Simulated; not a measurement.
**Simulated STM of 1T-PdSTe, 2 layers, AA**

Aim: Tersoff-Hamann images and vacuum spectra of 1T-PdSTe, 2 layers, AA.

Main program and level: unnamed code; plane-wave DFT, r2SCAN-D4, built-in PAW, in the first sound run; inputs show where later runs differ.

Report form: the programs' logs are mostly left out.

### Step 1. Starting point

The cell holds 6 atoms: 2 Te, 2 Pd and 2 S. Cell: a = 3.790 Å, b = 3.790 Å, c = 46.832 Å, α = 90.0°, β = 90.0°, γ = 120.0°. Vacuum lies along c.

### Step 2. Relaxing the slab

The starting cell is a guess, so the in-plane lattice and the atoms are relaxed first, with the slab cut off from its images along the normal.

input.yaml reads:

```yaml
crystal:
  lattice:
    - [3.79, 0.0, 0.0]
    - [-1.895, 3.2822362803, 0.0]
    - [0.0, 0.0, 46.8320250522]
  atoms:
    - { symbol: Te, position: [0.6666666667, 0.3333333333, 0.4153140928] }
    - { symbol: Pd, position: [0.0, 0.0, 0.4472705443] }
    - { symbol: S, position: [0.3333333333, 0.6666666667, 0.4663691673] }
    - { symbol: Te, position: [0.6666666667, 0.3333333333, 0.5336308327] }
    - { symbol: Pd, position: [0.0, 0.0, 0.5655872842] }
    - { symbol: S, position: [0.3333333333, 0.6666666667, 0.5846859072] }
  periodic: [true, true, false]
kpoints:
  mp_grid: { grid: [8, 8, 1] }
hamiltonian:
  xc: r2scan
  dispersion: d4
scf:
  occupations: { method: fermi_dirac, width: 0.05 }
  convergence: { dr2_threshold: 1.0e-09 }
relax:
  f_tol: 0.015
  max_steps: 90
  cell: {}
output:
  write_potential: true
  write_density: true
  volumetric_format: npy
```

Command:

```bash
$ dft run input.yaml --threads 4 --pin off --max-ram 6144MiB --backend cpu --events-out ev --progress --plain --runs-dir out
```

Wall time 2.2 min (4 threads of Arm Neoverse V2, shared host); peak memory 2.2 GiB; 8.6 min of CPU time.

The steps of the relaxation:

| step | energy less that of the first step (eV) | largest force component (eV/Å) | volume (Å³) |
| --- | --- | --- | --- |
| 1 | 0.0000 | 2.2216 | 582.58 |
| 2 | -0.5636 | 0.6306 | 578.95 |
| 3 | -0.6592 | 0.3834 | 570.91 |
| 4 | -0.6788 | 0.2360 | 573.83 |
| 5 | -0.6902 | 0.0554 | 577.56 |
| 6 | -0.6922 | 0.0193 | 578.40 |
| 7 | -0.6923 | 0.0033 | 578.97 |
| 8* | -0.6918 | 0.0033 | 578.97 |

Relaxation steps marked * repeat the geometry before them on a plane-wave basis chosen anew for their cell, so energy and pressure can jump there.

Forces are held to the 6 operations that the run works with; a distortion that breaks them can't arise in this run.

| cell as run | before | after | change |
| --- | --- | --- | --- |
| a (Å) | 3.790 | 3.778 | -0.3 % |
| b (Å) | 3.790 | 3.778 | -0.3 % |

The atoms that moved most (Å, along periodic axes as changes of fractional coordinates times the final cell, across vacuum about the mean position):

| atom | dx | dy | dz | length |
| --- | --- | --- | --- | --- |
| S3 | 0.000 | 0.000 | 0.503 | 0.503 |
| Pd5 | 0.000 | 0.000 | -0.427 | 0.427 |
| Te4 | 0.000 | 0.000 | -0.345 | 0.345 |
| Pd2 | 0.000 | 0.000 | 0.219 | 0.219 |
| Te1 | 0.000 | 0.000 | 0.207 | 0.207 |
| S6 | 0.000 | 0.000 | -0.157 | 0.157 |

The relaxed structure:

```xyz
6
Lattice="3.7783 0.0000 0.0000 -1.8891 3.2721 0.0000 0.0000 0.0000 46.8320" Properties=species:S:1:pos:R:3
Te    1.8891    1.0907   19.6567
Pd    0.0000    0.0000   21.1661
S     0.0000    2.1814   22.3437
Te    1.8891    1.0907   24.6460
Pd    0.0000    0.0000   26.0603
S     0.0000    2.1814   27.2254
```

Numbers from this step:

| Quantity | Value |
| --- | --- |
| energy at zero smearing | -29774.7568 eV |

The lattice constant a goes from 3.790 to 3.778 Å.

### Step 3. Images and spectra

This step: plane-wave DFT, r2SCAN-D4, built-in PAW; Tersoff-Hamann images.

In the Tersoff-Hamann model the current follows the density of the states between the Fermi level and the bias, at the tip's place. That density is a faint tail, so the mesh is dense, empty bands are added and converged tightly, and narrow windows give the spectrum.

The cell differs from the one that the last finished run ended in (c 46.832 → 24.569 Å).

input.yaml reads:

```yaml
crystal:
  lattice:
    - [3.7782517102, 0.0, 0.0]
    - [-1.8891258551, 3.272061963, 0.0]
    - [0.0, 0.0, 24.5687462939]
  atoms:
    - { symbol: Te, position: [0.6666666667, 0.3333333333, 0.3459679993] }
    - { symbol: Pd, position: [0.0, 0.0, 0.4074025535] }
    - { symbol: S, position: [0.3333333333, 0.6666666667, 0.4553360555] }
    - { symbol: Te, position: [0.6666666667, 0.3333333333, 0.5490429377] }
    - { symbol: Pd, position: [0.0, 0.0, 0.6066088785] }
    - { symbol: S, position: [0.3333333333, 0.6666666667, 0.6540320007] }
kpoints:
  mp_grid: { grid: [18, 18, 1] }
hamiltonian:
  xc: r2scan
  dispersion: d4
scf:
  occupations: { method: fermi_dirac, width: 0.05 }
  convergence: { dr2_threshold: 1.0e-09 }
  n_extra_bands: 13
efield:
  axis: 3
  dipole_correction: true
  ramp_position: 0.97
  ramp_width: 0.06
output:
  band_densities:
    - { e_range: [-1.2, 0] }
    - { e_range: [-2.0, 0] }
    - { e_range: [-2.8, 0] }
    - { e_range: [0, 1.2] }
    - { e_range: [0, 2.0] }
    - { e_range: [0, 2.8] }
    - { e_range: [-3.0, -2.8] }
    - { e_range: [-2.8, -2.6] }
    - { e_range: [-2.6, -2.4] }
    - { e_range: [-2.4, -2.2] }
    - { e_range: [-2.2, -2.0] }
    - { e_range: [-2.0, -1.8] }
    - { e_range: [-1.8, -1.6] }
    - { e_range: [-1.6, -1.4] }
    - { e_range: [-1.4, -1.2] }
    - { e_range: [-1.2, -1.0] }
    - { e_range: [-1.0, -0.8] }
    - { e_range: [-0.8, -0.6] }
    - { e_range: [-0.6, -0.4] }
    - { e_range: [-0.4, -0.2] }
    - { e_range: [-0.2, 0.0] }
    - { e_range: [0.0, 0.2] }
    - { e_range: [0.2, 0.4] }
    - { e_range: [0.4, 0.6] }
    - { e_range: [0.6, 0.8] }
    - { e_range: [0.8, 1.0] }
    - { e_range: [1.0, 1.2] }
    - { e_range: [1.2, 1.4] }
    - { e_range: [1.4, 1.6] }
    - { e_range: [1.6, 1.8] }
    - { e_range: [1.8, 2.0] }
    - { e_range: [2.0, 2.2] }
    - { e_range: [2.2, 2.4] }
    - { e_range: [2.4, 2.6] }
    - { e_range: [2.6, 2.8] }
    - { e_range: [2.8, 3.0] }
  band_residual_tolerance: 0.0001
  dos: { projected: true, e_range: [-5, 4] }
  write_potential: true
  write_density: true
  volumetric_format: npy
```

It took 46 s on 4 threads; peak memory 1.7 GiB; 3 min of CPU time.

Numbers from this step:

```
energy at zero smearing        : -29774.7784 eV
work function, upper face      : 6.245 eV
work function, lower face      : 4.492 eV
dipole along the normal        : -0.1197 e·Å
decay constant at -1.2 V       : 1.403 Å⁻¹
decay constant at -2 V         : 1.438 Å⁻¹
decay constant at -2.8 V       : 1.449 Å⁻¹
decay constant at +1.2 V       : 1.328 Å⁻¹
decay constant at +2 V         : 1.307 Å⁻¹
decay constant at +2.8 V       : 1.309 Å⁻¹
step between the vacuum levels : 1.752 eV
```

Tip height over the top atom over a1 and a2. Constant current at the density 4.489e-04 e/Å^3, sample bias +2 V.

Ten even steps from '0' (2.23 Å) to '9' (2.72 Å), each cell a mean:
```
001123345566677776665543321000
011234556677777777766543321000
122345667788888887766543321101
234456778889999888766543221111
345567788999999988766543221122
455678899999999988765543222223
456788999999999887765433222234
567788999999999887654432222334
667889999999998876554322222345
677889999999887765543222223345
677888999988877655432211223445
667788888887766544322111223445
667777777776655433211111223445
566667766665544322111111223445
555566555544433221110111223344
444555444433322211111111222334
333333333322222111111112222233
222222222222222222222222222222
111111122222223333333222222211
000011112233334444443332221111
000001123344455555544433221100
000012234455566666555443221000
```
Columns: a1 from 0 to 0.967; rows upwards: a2 from 0 to 0.967.

Tip height over the top atom over a1 and a2. Constant current at the density 8.727e-06 e/Å^3, sample bias +2 V.

Ten even steps from '_' (3.92 Å) to '@' (4.11 Å), each cell a mean:
```
........::::----==++++++************++++====----::::......__
......::----====++******########******++++====--::::........
..::::--====++****######%%%%%%######****++====--::::........
::::--==++++**####%%%%%%%%%%%%%%%%##****++====--::::........
::--==++++**##%%%%%%@@@@@@@@@@%%%%##****++==----::::......::
--==++++**##%%%%@@@@@@@@@@@@@@%%%%##**++++==--::::......::::
====++**##%%%%@@@@@@@@@@@@@@@@%%####**++==----::::....::::--
==++**####%%@@@@@@@@@@@@@@@@%%%%##**++====--::::......::----
++++**##%%%%@@@@@@@@@@@@@@%%%%##**++====--::........::::--==
++****##%%%%@@@@@@@@@@%%%%####**++==----::..........::::--==
++****##%%%%%%%%%%%%%%%%####**++==----::......__....::::--==
++++**######%%%%%%######**++++==--::::..________....::::--==
++++****##########****++++====--::....____________..::::--==
==++++************++++====--::::....____________....::::--==
======++++++++++======----::....________________....::::----
----============------::::....__________________....::::::--
----------------::::::::......________________......::::::::
::::::::::::::::::::..................................::::::
............................................................
................::::::::::::::------::::::::::::::..........
..............::::::--------========----------::::::........
____......::::::----========++++++++======----::::::......__
```
Columns: a1 from 0 to 0.967; rows upwards: a2 from 0 to 0.967.

Tip height over the top atom over a1 and a2. Constant current at the density 3.851e-04 e/Å^3, sample bias -1.2 V.

Ten even steps from '0' (2.00 Å) to '9' (2.78 Å), each cell a mean:
```
001234456677777777766554332100
112345567778888887776654332100
223456677888888888776654332111
344567788899999988876654332122
455677889999999988876654332223
556778899999999988776554332334
567788999999999988776544333345
677889999999999887765543333445
678889999999998877665433333456
778889999999988776654433334456
778889999998887766544333334556
777888888888776655433323344556
677788888877766544332223344556
667777777766655443322223344556
566666666655544332222223334455
555555555544433332222223334445
444444444433333333333333333344
333333333333333333333333333333
222222222333344444444433332222
111111223344445555554443332211
000012233445556666655544332110
000122344556666766666554332100
```
Columns: a1 from 0 to 0.967; rows upwards: a2 from 0 to 0.967.

Tip height over the top atom over a1 and a2. Constant current at the density 5.272e-04 e/Å^3, sample bias -2 V.

Ten even steps from '_' (1.96 Å) to '@' (2.79 Å), each cell a mean:
```
____..::--====++****####################****++==----::..____
....::--==++++**######%%%%%%%%%%%%%%####****++====--::..____
::::--==++****####%%%%%%%%%%%%%%%%%%######**++====--::......
--==++++**####%%%%%%@@@@@@@@@@@@%%%%%%####**++==----::::::::
==++++**####%%%%@@@@@@@@@@@@@@@@%%%%%%##****++==----::::::--
++****##%%%%%%@@@@@@@@@@@@@@@@@@%%%%%%##****++==----::----==
++**####%%%%@@@@@@@@@@@@@@@@@@@@%%%%####**++====--------==++
**####%%%%@@@@@@@@@@@@@@@@@@@@%%%%####**++++==--------====++
**##%%%%%%@@@@@@@@@@@@@@@@@@%%%%%%##****++==--------====++**
####%%%%%%@@@@@@@@@@@@@@@@%%%%####****++====--------==++++**
####%%%%%%@@@@@@@@@@@@%%%%%%####****++====----------==++++**
####%%%%%%%%%%%%%%%%%%%%######**++++==------::----====++****
**######%%%%%%%%%%%%######****++++==----::::::----====++++**
****##################****++++====----::::::::----====++++**
********************++++++====----::::::::::::------====++++
++++++++++++++++++++======--------::::::::::::------======++
====================------------------------------------====
------------------------------------------------------------
::::::::::::::::::--------==================--------::::::::
............::::----======++++++++++++++++====------::::....
________..::::----==++++++************++++++====----::....__
______..::::--====++********######********++++==----::..____
```
Columns: a1 from 0 to 0.967; rows upwards: a2 from 0 to 0.967.

Density over a1 and a2. Constant height 4 Å over the top atom, sample bias -2 V.

Values in units of 1e-5 e/Å³, 12 rows by 16 columns, each cell a mean:
```
0.5 0.5 0.6 0.6 0.7 0.7 0.8 0.8 0.8 0.8 0.7 0.7 0.6 0.5 0.5 0.5
0.5 0.6 0.6 0.7 0.8 0.9 0.9 0.9 0.9 0.8 0.7 0.7 0.6 0.5 0.5 0.5
0.6 0.7 0.8 0.8 0.9 1.0 1.0 1.0 0.9 0.8 0.7 0.7 0.6 0.5 0.5 0.5
0.7 0.8 0.8 0.9 1.0 1.0 1.0 1.0 0.9 0.8 0.7 0.6 0.6 0.6 0.6 0.6
0.7 0.8 0.9 1.0 1.0 1.0 1.0 0.9 0.8 0.7 0.7 0.6 0.6 0.6 0.6 0.6
0.8 0.8 0.9 0.9 1.0 0.9 0.9 0.8 0.8 0.7 0.6 0.6 0.6 0.6 0.6 0.7
0.7 0.8 0.8 0.9 0.9 0.8 0.8 0.7 0.7 0.6 0.6 0.6 0.6 0.6 0.6 0.7
0.7 0.7 0.7 0.7 0.7 0.7 0.7 0.6 0.6 0.6 0.6 0.5 0.6 0.6 0.6 0.7
0.6 0.6 0.6 0.6 0.6 0.6 0.6 0.6 0.6 0.6 0.6 0.6 0.6 0.6 0.6 0.6
0.5 0.5 0.6 0.6 0.6 0.6 0.6 0.6 0.6 0.6 0.6 0.6 0.6 0.6 0.6 0.6
0.5 0.5 0.5 0.5 0.5 0.6 0.6 0.6 0.6 0.6 0.6 0.6 0.6 0.5 0.5 0.5
0.5 0.5 0.5 0.5 0.6 0.6 0.7 0.7 0.7 0.7 0.7 0.6 0.6 0.5 0.5 0.5
```
Columns: a1 from 0 to 0.967; rows upwards: a2 from 0 to 0.967.

Table of local density of states 4 A over the top atom by energy, zero at the Fermi level; values in e/(Å³ eV):

| energy (eV) | mean over the cell | over S (atom 6) | over Pd (atom 5) | over Te (atom 4) |
| --- | --- | --- | --- | --- |
| -2.90 | 1.2e-7 | 2.2e-7 | 1.0e-7 | 6.0e-8 |
| -2.50 | 2.1e-7 | 3.2e-7 | 2.1e-7 | 9.6e-8 |
| -2.10 | 5.0e-7 | 7.9e-7 | 4.3e-7 | 3.2e-7 |
| -1.70 | 9.2e-7 | 1.9e-6 | 3.7e-7 | 5.7e-7 |
| -1.30 | 1.8e-6 | 3.4e-6 | 9.5e-7 | 1.2e-6 |
| -0.90 | 3.6e-6 | 5.3e-6 | 2.6e-6 | 3.1e-6 |
| -0.50 | 8.8e-6 | 1.2e-5 | 7.4e-6 | 7.7e-6 |
| -0.10 | 3.6e-6 | 4.9e-6 | 2.9e-6 | 3.2e-6 |
| 0.10 | 1.7e-6 | 2.4e-6 | 1.4e-6 | 1.6e-6 |
| 0.50 | 2.9e-6 | 4.0e-6 | 2.6e-6 | 2.4e-6 |
| 0.90 | 3.0e-6 | 3.8e-6 | 2.5e-6 | 2.6e-6 |
| 1.30 | 5.3e-6 | 8.0e-6 | 3.5e-6 | 4.7e-6 |
| 1.70 | 9.0e-6 | 1.3e-5 | 8.5e-6 | 5.6e-6 |
| 2.10 | 5.4e-7 | 2.8e-7 | 1.5e-7 | 1.0e-6 |
| 2.50 | 0 | 0 | 0 | 0 |
| 2.90 | 0 | 0 | 0 | 0 |

States from -1.2 to 0 eV. The planar mean of the window's density by height over the top atom:

| height over the top atom (Å) | planar mean of the window's density (e/Å³) |
| --- | --- |
| 1.50 | 0.00631 |
| 1.75 | 0.00317 |
| 2.00 | 0.00158 |
| 2.25 | 7.8e-4 |
| 2.50 | 3.9e-4 |
| 2.75 | 1.9e-4 |
| 3.00 | 9.4e-5 |
| 3.25 | 4.6e-5 |
| 3.50 | 2.3e-5 |
| 3.75 | 1.1e-5 |
| 4.00 | 5.6e-6 |
| 4.25 | 2.8e-6 |
| 4.50 | 1.4e-6 |
| 4.75 | 6.9e-7 |
| 5.00 | 3.4e-7 |
| 5.25 | 1.7e-7 |
| 5.50 | 8.5e-8 |
| 5.75 | 4.3e-8 |
| 6.00 | 2.1e-8 |
| 6.25 | 1.1e-8 |
| 6.50 | 5.4e-9 |
| 6.75 | 2.7e-9 |
| 7.00 | 1.4e-9 |

Projected DOS per atom over height of the atomic layer and energy from the Fermi level. Layers: Te Pd S Te Pd S from below.

Values in states/eV, 22 rows by 6 columns, each cell a mean:
```
0.00 0.00 0.00 0.00 0.00 0.00
0.00 0.00 0.00 0.00 0.00 0.00
0.00 0.00 0.00 0.00 0.00 0.00
0.00 0.00 0.00 0.00 0.00 0.00
0.23 0.13 0.27 0.98 0.40 0.50
0.51 0.26 0.69 1.96 0.88 1.10
0.52 0.20 0.35 0.79 0.37 0.45
1.52 0.77 0.77 0.43 0.30 0.44
0.83 0.51 0.53 0.29 0.17 0.35
0.62 0.38 0.35 0.17 0.14 0.33
0.41 0.18 0.27 0.54 0.21 1.14
0.31 0.11 0.33 0.50 0.29 0.97
0.53 0.28 0.82 0.61 0.42 1.13
0.99 0.43 1.06 0.74 0.75 1.30
0.77 0.58 0.77 0.54 0.60 0.79
1.00 1.19 0.90 0.81 1.01 0.74
1.13 1.62 0.78 0.79 1.80 0.52
0.68 2.71 0.65 0.29 1.85 0.29
0.18 1.60 0.30 0.34 3.14 0.60
0.44 3.52 0.76 0.64 3.50 0.96
0.64 1.71 0.48 0.44 1.05 0.63
1.04 1.98 0.73 0.59 2.03 0.77
```
Columns: height of the atomic layer (Å) from 8.5 to 16.1 (not evenly spaced); rows upwards: energy from the Fermi level (eV) from -4.97 to 3.92.

Band density in the ca plane at fractional y = 0.000, with atoms of Pd within 0.2 Å of it.

Ten steps, logarithmic in the rise over the least value, from '0' (0.00 Å⁻³) to '9' (0.28 Å⁻³), each cell a mean:
```
00000000000000000011115888532111122589975321
00000000000000001122224666432112233467754322
00000000000000001234433333333223344455444443
00000000000000012345543222344333455543345554
00000000000000012345554222344334555543355655
00000000000000012345553222344334455543355554
00000000000000011344443223333323455544345544
00000000000000001223333455432222344456644432
00000000000000000112224787532111223478865321
00000000000000000011115897532111122699986311
```
Columns run along c (16.0 Å, from fractional 0.05 to 0.70 of the cell), rows up along a (3.8 Å). Atoms in or near the plane, at fractional coordinates: Pd at (0.41, 0.00), Pd at (0.61, 0.00).

Band density in the ca plane at fractional y = 0.000, with atoms of Pd within 0.2 Å of it.

Ten steps, logarithmic in the rise over the least value, from '0' (0.00 Å⁻³) to '9' (0.67 Å⁻³), each cell a mean:
```
00000000000001111257886321111124899863210000
00000000000011222246764321112234577643211000
00000000000112333334443332223344454444332100
00000000000123444443223443334444433455442100
00000000000123445443224444334554433455543210
00000000000123444443223444334454433455543100
00000000000112344433333433233444444444432100
00000000000012233334554322122334566543321000
00000000000001111247875321111224689753210000
00000000000000011258986321011125899864210000
```
Columns run along c (16.0 Å, from fractional 0.11 to 0.76 of the cell), rows up along a (3.8 Å). Atoms in or near the plane, at fractional coordinates: Pd at (0.41, 0.00), Pd at (0.61, 0.00).

Band density in the ca plane at fractional y = 0.000, with atoms of Pd within 0.2 Å of it.

Ten steps, logarithmic in the rise over the least value, from '0' (0.0 Å⁻³) to '9' (1.2 Å⁻³), each cell a mean:
```
00000000000000112368997521011235899864210000
00000000000011122346775321112234577643211000
00000000000012333344443332223334444444321000
00000000000123344433333443333444333444432100
00000000000123444433223444334444323444432100
00000000000123444433223443334444333444432100
00000000000112334433333333223344444444332100
00000000000011223345654322122334566543221000
00000000000001112357886421111234789753210000
00000000000000011479998531001136999974210000
```
Columns run along c (16.0 Å, from fractional 0.11 to 0.76 of the cell), rows up along a (3.8 Å). Atoms in or near the plane, at fractional coordinates: Pd at (0.41, 0.00), Pd at (0.61, 0.00).

By hand: a state at energy E under a flat barrier decays with κ = 0.512 √(barrier in eV) Å⁻¹. For the window at +1.2 V the mean barrier is 6.24 − (+0.60) = 5.64 eV, so κ = 1.22 Å⁻¹ for states at the zone centre; the fit gives 1.33 Å⁻¹. It is larger, as for states with momentum along the surface, which decay faster.

Over the biases and setpoints the corrugation runs from 0.18 to 0.83 Å.

(Continued in part 2 of 3.)

[Logs are printed without paths, hosts, clocks, repeated set-up lines and the standing remarks that a program may print on its own settings, such as how far it seeks lower states.]

[Hosts, paths, dates, database ids (printed as entryN), source tags and the programs' standing remarks are cut or masked in the printed files.]
